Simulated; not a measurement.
Computed results, one entry a study.

### InPt5N, from a guessed structure to a relaxed one

The structure is tetragonal, space group P4/mmm (No. 123). The conventional cell has a = 3.875 Å, b = 3.875 Å, c = 6.876 Å, α = 90.00°, β = 90.00°, γ = 90.00°. Nearest to Pt lie 4 In at 2.74 Å. Nearest to Pt lie 2 N at 2.37 Å. In has 4 Pt at 2.74 Å nearest. N has 8 Pt at 2.37 Å nearest. Farther neighbours and most contacts between anions are not listed.

```
method               : DFT, PBEsol, plane-wave PAW, files of the set soft_1, scalar-relativistic, no spin, cell and ions relaxed at zero pressure; PAW set soft_1 (and 1 further level or step)
program              : unnamed code
settings of one run  : cutoff 420 eV, 7×7×4 k-mesh, Fermi-Dirac occupations, smearing width 0.05 eV, PAW set soft 1
cost                 : 2 runs, 37 s in all on 4 threads of Arm Neoverse V1, shared host (the runs of this entry)
notes                : Bands cross the Fermi level, so it is a metal or semimetal at this level. Spin-orbit coupling is left out, which can matter for elements this heavy. The runs have no spin, and magnetism wasn’t tested.
space group, relaxed : P4/mmm
conventional cell    : a = 3.875, b = 3.875, c = 6.876 Å; α = 90.0°, β = 90.0°, γ = 90.0°
volume per atom      : 14.75 Å³ (guess 14.94)
```

InPt5N relaxes to P4/mmm with a = 3.875, b = 3.875 and c = 6.876 Å. The guessed volume was near the relaxed one.

[Logs are printed without paths, hosts, clocks, repeated set-up lines and the standing remarks that a program may print on its own settings, such as how far it seeks lower states.]

[Hosts, paths, dates, database ids (printed as entryN), source tags and the programs' standing remarks are cut or masked in the printed files.]
